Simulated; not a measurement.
Records of electronic-structure calculations.

### The 1T-NiSe2 bilayer (AA) between two gates

The cell holds 6 atoms: 4 Se and 2 Ni. Cell: a = 3.528 Å, b = 3.528 Å, c = 44.881 Å, α = 90.0°, β = 90.0°, γ = 120.0°. Regions: layer 1: 1T-NiSe2, 3 atoms (2 Se and 1 Ni); layer 2: 1T-NiSe2, 3 atoms (2 Se and 1 Ni). Vacuum lies along c.

* method: plane-wave DFT, PBE-D3(BJ), built-in PAW (and 1 further level or step)
* program: unnamed code
* settings of one run: cutoff 420 eV, 24×24×1 k-mesh, Fermi-Dirac occupations, smearing width 0.02585 eV, 2 layers, stack 1T-NiSe2 bilayer (AA), gates two, opposite, displacement field 0, PAW set soft 2, distance from the layer to a gate 5 Å
* cost: 9 runs, 9.3 min in all on 4 threads of Intel Xeon 6975P-C (Granite Rapids), shared host (the runs of this entry)
* notes: This run has no spin polarisation, although Ni can carry a moment. The program’s warnings: xc potential rough in thin density. The main runs have no spin polarisation; a magnetic state could lie lower and would change these results. Spin-orbit coupling is left out.
* gap with uncharged gates: none
* electrostatic distance between the gates: 7.70 Å
* geometric distance between the gates: 17.3 Å
* gap at 3.62 V/nm: none

The stack has no gap, with or without a field of 3.6 V/nm. The layers screen the field: the voltage is that of a vacuum gap 9.6 Å narrower than the real distance.

[Hosts, paths, dates, database ids (printed as entryN), source tags and the programs' standing remarks are cut or masked in the printed files.]

[Maps of the electrostatic potential energy from the program leave out the sawtooth potential of an applied field or a dipole correction, so their vacuum need not be flat; planar profiles and work functions include it.]
